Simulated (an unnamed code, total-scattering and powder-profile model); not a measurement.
# ZnInGaAgS₄: G(r) from the structure

Space group I-4 (no. 82), a = 5.7523 Å, c = 10.8259 Å.

| site | atom | x | y | z |
| --- | --- | --- | --- | --- |
| 2b | In | 1/2 | 1/2 | 0 |
| 2d | Ag | 1/2 | 0 | 1/4 |
| 2c | Ga | 0 | 1/2 | 1/4 |
| 2a | Zn | 0 | 0 | 0 |
| 8g | S | 0.2089 | 0.7577 | 0.1312 |

The structure is made up (other elements in a known structure type) and was relaxed with DFT (PBEsol) in that symmetry; it need not be stable.

Simulated PDF in the usual small-box form: Gaussian pair peaks weighted by bi bj/⟨b⟩² (atomic numbers for X-rays), the baseline −4πρ₀r, resolution damping and a Fourier cut at Qmax. Settings: neutron weights (absorption by In left out), Uiso In 0.0085, Ag 0.0089, Ga 0.0111, Zn 0.0092, S 0.0107 Å², Qmax 25 Å⁻¹, Qdamp 0.006 Å⁻¹, Qbroad 0.01 Å⁻¹, δ₂ 2 Å², r up to 12.0 Å.

Predict G(r) up to 12 Å.

| maximum (Å) | G (Å⁻²) | heaviest pairs near it |
| --- | --- | --- |
| 2.33 | 1.9 | Ga–S 2.301 Å, 4 per Ga on average; Zn–S 2.325 Å, 4 per Zn on average |
| 3.98 | 6.0 | Ag–Ga 4.068 Å, 4 per Ag on average; Ga–Zn 3.949 Å, 4 per Ga on average; Ag–Zn 3.949 Å, 4 per Ag on average |

Further pairs under 3.3 Å, not among the heaviest above: Ag–S 2.530 Å, 4 per Ag; In–S 2.649 Å, 4 per In.

Maxima of clear prominence from the shortest distance on, r in Å (G in Å⁻²): 2.33 (1.9), 3.98 (6.0), 4.60 (1.5), 5.84 (-0.1), 6.95 (5.5), 8.16 (1.1), 8.58 (0.6), 9.08 (1.5), 9.79 (-1.2), 10.61 (6.9).

```text
 0.90  -0.51   1.05  -0.59   1.20  -0.67   1.35  -0.76
 1.50  -0.84   1.65  -0.93   1.80  -1.01   1.95  -1.06
 2.10  -0.63   2.25   1.41   2.40   1.65   2.55   0.69
 2.70  -0.34   2.85  -1.38   3.00  -1.68   3.15  -1.76
 3.30  -1.85   3.45  -1.84   3.60  -1.39   3.75   0.63
 3.90   4.98   4.05   5.08   4.20   0.84   4.35  -0.29
 4.50   1.11   4.65   1.43   4.80   0.44   4.95  -0.68
 5.10  -1.94   5.25  -2.24   5.40  -1.73   5.55  -1.56
 5.70  -0.59   5.85  -0.14   6.00  -0.17   6.15  -0.42
 6.30  -1.24   6.45  -1.87   6.60  -0.93   6.75   2.32
 6.90   5.17   7.05   4.40   7.20   0.85   7.35  -0.87
 7.50  -1.61   7.65  -2.14   7.80  -1.09   7.95   0.37
 8.10   0.99   8.25   0.84   8.40   0.11   8.55   0.55
 8.70  -0.26   8.85  -1.40   9.00   0.74   9.15   0.93
 9.30  -1.87   9.45  -2.95   9.60  -2.34   9.75  -1.29
 9.90  -1.60  10.05  -1.78  10.20  -0.08  10.35   3.29
10.50   5.97  10.65   6.80  10.80   3.54  10.95  -0.53
11.10  -2.51  11.25  -3.20  11.40  -2.55  11.55  -1.61
11.70  -1.90  11.85  -1.40  12.00   0.10
```
(pairs of r in Å and G in Å⁻²)

Cost of the run (unnamed code, cell relaxation, PBEsol, ZnInGaAgS4, 8 atoms, k-mesh 6×6×6, cutoff 420 eV): 77 s of wall time on 4 threads of Arm Neoverse V1, shared host.

[Logs are printed without paths, hosts, clocks, repeated set-up lines and the standing remarks that a program may print on its own settings, such as how far it seeks lower states.]

[A formula made up here can match a known compound.]
